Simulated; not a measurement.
# Stack of 1T-CdCl2 under 1T-PtSe2, shifted by two thirds of the diagonal in a perpendicular field

Wanted: the out-of-plane response of the stack of 1T-CdCl2 under 1T-PtSe2, shifted by two thirds of the diagonal. A positive field points along +c.

Main program and level: unnamed code; plane-wave DFT, PBE-D3(BJ), built-in PAW.

Report form: the programs' logs are mostly left out.

## Step 1: Set-up

The cell holds 6 atoms: 2 Cl, 1 Cd, 2 Se and 1 Pt. Its edges and angles: a = 3.830 Å, b = 3.830 Å, c = 45.357 Å, α = 90.0°, β = 90.0°, γ = 120.0°. Regions: layer 1: 1T-CdCl2, 3 atoms (2 Cl and 1 Cd); layer 2: 1T-PtSe2, 3 atoms (2 Se and 1 Pt). Vacuum lies along c.

## Step 2: Relaxation

The starting cell is a guess, so the in-plane lattice and the atoms are relaxed first, with the slab cut off from its images along the normal.

input.yaml

```yaml
crystal:
  lattice:
    - [3.83, 0.0, 0.0]
    - [-1.915, 3.3168772965, 0.0]
    - [0.0, 0.0, 45.356572178]
  atoms:
    - { symbol: Cl, position: [0.6666666667, 0.3333333333, 0.4211076605] }
    - { symbol: Cd, position: [0.0, 0.0, 0.4408275633] }
    - { symbol: Cl, position: [0.3333333333, 0.6666666667, 0.460547466] }
    - { symbol: Se, position: [0.3333333333, 0.6666666667, 0.5288947826] }
    - { symbol: Pt, position: [0.6666666667, 0.3333333333, 0.553893561] }
    - { symbol: Se, position: [0.0, 0.0, 0.5788923395] }
  periodic: [true, true, false]
kpoints:
  mp_grid: { grid: [12, 12, 1] }
hamiltonian:
  xc: pbe
  dispersion: d3bj
scf:
  occupations: { method: fermi_dirac, width: 0.05 }
  convergence: { dr2_threshold: 1.0e-09 }
relax:
  f_tol: 0.004
  max_steps: 90
  cell: {}
output:
  write_potential: true
  write_density: true
  volumetric_format: npy
```

Launch:

```console
$ dft run input.yaml --threads 2 --pin off --max-ram 4096MiB --backend cpu --events-out ev --progress --plain --runs-dir out
```

Run time: 12 min. Hardware: 2 threads of Intel Xeon at 2.50GHz (Skylake/Cascade Lake), shared host; peak memory 1.1 GiB; 22 min of CPU time.

Step by step:

```
step  energy less that of the first step (eV)  largest force component (eV/Å)  volume (Å³)
   1                                   0.0000                          4.6653       576.19
   2                                  -1.4293                          2.6544       585.56
   3                                  -1.9963                          1.4618       588.62
   4                                  -2.3181                          0.7178       587.17
   5                                  -2.5298                          0.2831       579.49
   6                                  -2.6677                          0.1904       565.77
   7                                  -2.7247                          0.1174       553.66
   8                                  -2.7339                          0.0552       552.87
   9                                  -2.7344                          0.0236       552.96
  10                                  -2.7345                          0.0008       552.43
 11*                                  -2.7334                          0.0009       552.43
```

Relaxation steps marked * repeat the geometry before them on a plane-wave basis chosen anew for their cell, so energy and pressure can jump there.

The run keeps the 6 symmetry operations that it works with, so distortions that break them were not tested.

```
cell as run  before  after  change
      a (Å)   3.830  3.750  -2.1 %
      b (Å)   3.830  3.750  -2.1 %
```

The atoms that moved most (Å, along periodic axes as changes of fractional coordinates times the final cell, across vacuum about the mean position):

```
atom     dx     dy      dz  length
 Cl1  0.000  0.000  -1.262   1.262
 Se6  0.000  0.000   0.816   0.816
 Cd2  0.000  0.000  -0.650   0.650
 Pt5  0.000  0.000   0.650   0.650
 Se4  0.000  0.000   0.486   0.486
 Cl3  0.000  0.000  -0.041   0.041
```

Final coordinates:

```xyz
6
Lattice="3.7502 0.0000 0.0000 -1.8751 3.2478 0.0000 0.0000 0.0000 45.3566" Properties=species:S:1:pos:R:3
Cl    1.8751    1.0826   17.8380
Cd    0.0000    0.0000   19.3443
Cl    0.0000    2.1652   20.8482
Se    0.0000    2.1652   24.4753
Pt    1.8751    1.0826   25.7727
Se    0.0000    0.0000   27.0729
```

The lattice constant a goes from 3.830 to 3.750 Å.

## Step 3: Single point, field 0, start network

A sawtooth potential applies the field, turning back in the middle of the vacuum. With the dipole correction the typed value is the field outside the slab. The induced dipole is small, so the SCF threshold is tight.

The cell differs from the one that the last finished run ended in (c 45.357 → 27.235 Å).

input.yaml

```yaml
crystal:
  lattice:
    - [3.7501982748, 0.0, 0.0]
    - [-1.8750991374, 3.2477669752, 0.0]
    - [0.0, 0.0, 27.2349456018]
  atoms:
    - { symbol: Cl, position: [0.6666666667, 0.3333333333, 0.3304577924] }
    - { symbol: Cd, position: [0.0, 0.0, 0.3857658293] }
    - { symbol: Cl, position: [0.3333333333, 0.6666666667, 0.4409860924] }
    - { symbol: Se, position: [0.3333333333, 0.6666666667, 0.574165543] }
    - { symbol: Pt, position: [0.6666666667, 0.3333333333, 0.6218015516] }
    - { symbol: Se, position: [0.0, 0.0, 0.6695422076] }
kpoints:
  mp_grid: { grid: [12, 12, 1] }
  band_path:
    path: [[0, 0, 0], [0.5, 0, 0], [0.33333333, 0.33333333, 0], [0, 0, 0]]
    npoints: 16
hamiltonian:
  xc: pbe
  dispersion: d3bj
scf:
  occupations: { method: fermi_dirac, width: 0.02585 }
  convergence: { dr2_threshold: 1.0e-10 }
efield:
  axis: 3
  dipole_correction: true
  ramp_position: 0.97
  ramp_width: 0.06
  amplitude: 0
output:
  dos: { projected: true, e_range: [-6, 5] }
  write_potential: true
  write_density: true
  volumetric_format: npy
  elf: true
```

The job ended after 69 s (2 threads; peak memory 0.93 GiB; 2.2 min of CPU time).

Numbers from this step:

```yaml
gap_on_the_k_mesh: 1.407 eV
dipole_along_the_normal: -0.002203 e·Å
gap_along_the_path: 1.370 eV
smallest_direct_gap_along_the_path: 1.475 eV
step_between_the_vacuum_levels: 0.03272 eV
ionisation_energy_upper_face: 5.699 eV
electron_affinity_upper_face: 4.330 eV
ionisation_energy_lower_face: 5.667 eV
gap_the_smaller_of_path_and_mesh: 1.370 eV
```

Running mean over a fixed 2.7 Å (it still follows the layers) of the planar mean; the ramp of the sawtooth is left out. Electron's electrostatic potential energy less the Fermi level against z:

z (Å), electron's electrostatic potential energy less the Fermi level (eV) and a bar from the least value:
```
        4       4.97 ##############################
        5       4.97 ##############################
        6       4.96 ##############################
        7       4.50 #############################
        8       1.10 #####################
        9      -2.47 #############
       10      -5.15 #######
       11      -5.17 #######
       12      -2.57 #############
       13       0.88 #####################
       14       2.71 #########################
       15      -0.45 #################
       16      -6.30 ####
       17      -8.05 
       18      -5.61 ######
       19       0.25 ###################
       20       3.62 ###########################
       21       4.92 ##############################
       22       5.00 ##############################
       23       5.01 ##############################
       24       5.01 ##############################
```

The density of states has structure finer than the step of the table below, so its rows give means over 0.2 eV, whole bins alone (the curve runs from -6 to 2.66 eV). Peaks (eV: height): -5.78: 15.1, -5.50: 19.9, -4.46: 17.2, -4.21: 17.4, -3.41: 14.9, -2.91: 31.7, 1.99: 8.64.

Table of density of states by energy, zero at the Fermi level of the run, which the smearing sets inside the gap; means over each step:

```
energy (eV)  density of states (states/eV a cell)
       -5.8                                  4.99
       -5.6                                  5.89
       -5.4                                  9.27
       -5.2                                  5.82
       -5.0                                  4.58
       -4.8                                  3.75
       -4.6                                  5.14
       -4.4                                  7.81
       -4.2                                  10.0
       -4.0                                  5.55
       -3.8                                  6.62
       -3.6                                  3.52
       -3.4                                  9.28
       -3.2                                  7.94
       -3.0                                  9.23
       -2.8                                  5.86
       -2.6                                  1.78
       -2.4                                  1.35
       -2.2                                  1.58
       -2.0                                  4.17
       -1.8                                  2.97
       -1.6                                  2.61
       -1.4                                  2.82
       -1.2                                  2.82
       -1.0                                  3.63
       -0.8                                  4.61
       -0.6                                     0
       -0.4                                     0
       -0.2                                     0
        0.0                                     0
        0.2                                     0
        0.4                                     0
        0.6                               0.00791
        0.8                                  1.45
        1.0                                  4.42
        1.2                                  2.70
        1.4                                  3.69
        1.6                                  4.44
        1.8                                  3.22
        2.0                                  4.74
        2.2                                  4.40
        2.4                                  1.25
```

Projected DOS per atom over height of the atomic layer and energy from the Fermi level. Layers: Cl Cd Cl Se Pt Se from below.

Ten even steps from '_' (0.0 states/eV) to '@' (3.7 states/eV), each cell a mean:
```
__..________
..++....__..
______--::--
______::::::
______::::::
____________
____________
____________
______::__::
______--..--
______::::::
______------
______......
______..==..
**__++__@@..
##__##__::__
--__==..++..
++__++::##--
==__==..::..
::__::..--..
::__::--@@--
..__....==..
```
Columns: height of the atomic layer (Å) from 9 to 18.2 (not evenly spaced); rows upwards: energy from the Fermi level (eV) from -5.96 to 2.59.

The electronic bands at the labelled points (eV, zero at the Fermi level of the run, which the smearing sets inside the gap):

```
  point  band 39  band 40  band 41  band 42  band 43  band 44  band 45  band 46
      Γ    -1.88    -1.23    -0.75    -0.75     1.13     2.24     2.24     3.39
halfway    -2.88    -1.29    -1.11    -0.87     0.69     1.84     2.06     4.34
      M    -2.96    -2.63    -2.56    -2.03     1.63     1.88     2.00     3.84
halfway    -3.04    -2.95    -1.87    -1.67     1.25     1.51     2.16     4.48
      K    -3.20    -2.88    -1.68    -1.65     1.09     1.11     2.39     5.11
halfway    -2.92    -1.56    -1.39    -0.72     1.08     1.12     2.22     4.88
      Γ    -1.88    -1.23    -0.75    -0.75     1.13     2.24     2.24     3.39
```

ELF in the ca plane at fractional y = 0.000, with atoms of Cd and Se within 0.2 Å of it. It is the smooth field of the valence electrons, not physical close to the nuclei.

Ten even steps from '0' (0.00) to '9' (0.89), each cell a mean:
```
00013687420000000000000147635999852100000000
01112454211110000001111136878998641000000000
34431121124442000134443224677775310000000000
67763101257764101466664323344321000000000000
78885201478875101577775333221000000000000000
78875101368874101467775333322110000000000000
56642111136653000345554223566553200000000000
12211233212221000112222236788887531000000000
00012566410000000000000147767999752000000000
00014698521000000000000147524899853100000000
```
Columns run along c (16.0 Å, from fractional 0.30 to 0.89 of the cell), rows up along a (3.8 Å). Atoms in or near the plane, at fractional coordinates: Cd at (0.39, 0.00), Se at (0.67, 0.00).

Electrostatic potential energy in the ca plane at fractional y = 0.000, with atoms of Cd and Se within 0.2 Å of it. With pseudopotentials it is smooth inside the atoms' cores, unlike the true potential.

Ten even steps from '0' (-22 eV) to '9' (6 eV), each cell a mean:
```
99999999985000016899999999999997224415999999
99999999987300047899999999999988511137999999
99999999988654578899999999888888765579999999
99999999888887888889999998877777788899999999
99999999878888888789999998766666789999999999
99999999888888888889999998777666788999999999
99999999888776788899999999888877777789999999
99999999987521258899999999998888632258999999
99999999986100026899999999999997313216999999
99999999984000005899999999999997135524899999
```
Columns run along c (16.0 Å, from fractional 0.21 to 0.80 of the cell; values clipped at the 3rd and 97th percentile), rows up along a (3.8 Å). Atoms in or near the plane, at fractional coordinates: Cd at (0.39, 0.00), Se at (0.67, 0.00).

Valence density in the ca plane at fractional y = 0.000, with atoms of Cd and Se within 0.2 Å of it. It is the smooth field of the valence electrons, not physical close to the nuclei.

Values in e/Å³, 6 rows by 16 columns, each cell a mean:
```
 0  1 10  1  0  0  0  0  0  3  7  0  0  0  0  0
 0  0  1  0  0  0  0  0  0  0  0  0  0  0  0  0
 0  0  0  0  0  0  0  0  1  0  0  0  0  0  0  0
 0  0  0  0  0  0  0  0  0  0  0  0  0  0  0  0
 0  0  2  0  0  0  0  0  0  1  1  0  0  0  0  0
 0  2 15  1  0  0  0  0  0  6 12  0  0  0  0  0
```
Columns run along c (16.0 Å, from fractional 0.30 to 0.89 of the cell), rows up along a (3.8 Å). Atoms in or near the plane, at fractional coordinates: Cd at (0.39, 0.00), Se at (0.67, 0.00).

The gap is 1.37 eV, with the valence edge 5.70 eV and the conduction edge 4.33 eV under the upper vacuum level. Spin-orbit coupling, left out in this run, matters for the bands of elements this heavy.

## Step 4: Single point, field 0.1 V/Å

Changes to input.yaml since step 3:

```diff
@@ -26,7 +26,6 @@
   dipole_correction: true
-  ramp_position: 0.97
-  ramp_width: 0.06
-  amplitude: 0
+  ramp_position: 0.9596
+  ramp_width: 0.0874
+  amplitude: 0.1
 output:
-  dos: { projected: true, e_range: [-6, 5] }
   write_potential: true
@@ -34,2 +33 @@
   volumetric_format: npy
-  elf: true
```

Elapsed: 74 s, on 2 threads; peak memory 0.81 GiB.

The dipole is 0.0595 e·Å, 0.0617 e·Å from its value without field, and the gap 1.371 eV.

## Step 5: Single point, field -0.1 V/Å

Changes to input.yaml since step 4:

```diff
@@ -28,3 +28,3 @@
   ramp_width: 0.0874
-  amplitude: 0.1
+  amplitude: -0.1
 output:
```

The job ended after 75 s (2 threads; peak memory 0.82 GiB).

The dipole is -0.0638 e·Å, -0.0616 e·Å from its value without field, and the gap 1.368 eV.

## Step 6: Response, atoms held

This step: plane-wave DFT, PBE-D3(BJ), built-in PAW; response to a field along the normal, atoms held.

The dipoles give the slope, and the difference of two potentials shows where the field is screened.

Numbers from this step:

```
equivalent conductor thickness p/(ε₀AE) : 9.162 Å
distance between the outer atoms        : 9.235 Å
```

The dipole of the cell by applied field:

```
applied field (V/Å)  dipole of the cell (e·Å)
            -0.1000                   -0.0638
             0.0000                  -0.00220
             0.1000                    0.0595
```

Local field over the applied field, running mean. From the potentials at -0.1 and 0.1 V/Å; running mean over 2.8 Å. The local field over applied field by z:

```
z (Å)  local field over applied field
  4.5                           1.000
  5.0                           0.998
  5.5                           0.994
  6.0                           0.981
  6.5                           0.944
  7.0                           0.859
  7.5                           0.729
  8.0                           0.580
  8.5                           0.436
  9.0                           0.316
  9.5                           0.232
 10.0                           0.190
 10.5                           0.176
 11.0                           0.182
 11.5                           0.213
 12.0                           0.278
 12.5                           0.365
 13.0                           0.448
 13.5                           0.494
 14.0                           0.485
 14.5                           0.416
 15.0                           0.301
 15.5                           0.179
 16.0                          0.0834
 16.5                          0.0319
 17.0                          0.0207
 17.5                          0.0455
 18.0                           0.114
 18.5                           0.233
 19.0                           0.384
 19.5                           0.548
 20.0                           0.705
 20.5                           0.837
 21.0                           0.926
 21.5                           0.970
 22.0                           0.988
 22.5                           0.996
 23.0                           0.999
```

Electrons, planar mean, per unit field. Table of induced electron density by z:

```
z (Å)  induced electron density (e/Å³ per V/Å)
  4.5                                   1.0e-6
  5.0                                   4.2e-6
  5.5                                   1.6e-5
  6.0                                   5.9e-5
  6.5                                   2.0e-4
  7.0                                   6.3e-4
  7.5                                  0.00171
  8.0                                  0.00335
  8.5                                  0.00264
  9.0                                   8.3e-4
  9.5                                  -1.5e-4
 10.0                                  -7.8e-4
 10.5                                   6.7e-5
 11.0                                   8.1e-4
 11.5                                   2.1e-4
 12.0                                  -5.8e-4
 12.5                                 -0.00234
 13.0                                 -0.00277
 13.5                                  -7.0e-4
 14.0                                  0.00131
 14.5                                  0.00285
 15.0                                  0.00215
 15.5                                  0.00105
 16.0                                   5.5e-4
 16.5                                  -1.1e-4
 17.0                                  -1.6e-5
 17.5                                   1.2e-5
 18.0                                  -7.7e-4
 18.5                                 -0.00131
 19.0                                 -0.00278
 19.5                                 -0.00308
 20.0                                 -0.00176
 20.5                                  -7.9e-4
 21.0                                  -3.2e-4
 21.5                                  -1.2e-4
 22.0                                  -4.4e-5
 22.5                                  -1.5e-5
 23.0                                  -5.2e-6
```

The smaller of the gaps on the path and on the k-mesh, counted as 0 under 0.03 eV. The gap stays at 1.37 eV for applied field from -0.1 to 0.1 V/Å.

By hand: between -0.1 and 0.1 V/Å the dipole changes by 0.1233 e·Å, a slope of 0.6167 e·Å²/V. A perfect conductor of thickness t has p = ε₀AEt, so t = 180.95 × 0.6167 / 12.180 = 9.16 Å (e/ε₀ = 180.95 V·Å, A in Å²).

The induced dipole is that of a conductor 9.16 Å thick.

## Step 7: Summary of results

```json
{"gap without field": "1.37 eV", "ionisation energy, upper face": "5.70 eV", "electron affinity, upper face": "4.33 eV", "step between the vacuum levels": "0.0327 eV", "equivalent conductor thickness, atoms held": "9.16 Å"}
```

The induced dipole equals that of a perfect conductor 9.16 Å thick, while the outer atoms lie 9.23 Å apart; an out-of-plane ε follows only once a thickness t is chosen, by 1 − 1/ε = 9.16 Å / t. The two faces differ: the vacuum level above lies 0.03 eV higher than the one below. The gap stays within 0.01 eV of 1.37 eV over the fields run, up to 0.1 V/Å in size. Semilocal functionals give gaps that are too small, and excitons are not included. Spin-orbit coupling is left out, which matters for the bands of elements this heavy.

[Logs are printed without paths, hosts, clocks, repeated set-up lines and the standing remarks that a program may print on its own settings, such as how far it seeks lower states.]

[Hosts, paths, dates, database ids (printed as entryN), source tags and the programs' standing remarks are cut or masked in the printed files.]

[Maps of the electrostatic potential energy from the program leave out the sawtooth potential of an applied field or a dipole correction, so their vacuum need not be flat; planar profiles and work functions include it.]

[The density of states shown here was stored with 400 of the rows of the run's finer table, so its peaks can read low, often by over a quarter, or be missed, and its means over a window can be off by a tenth or more.]
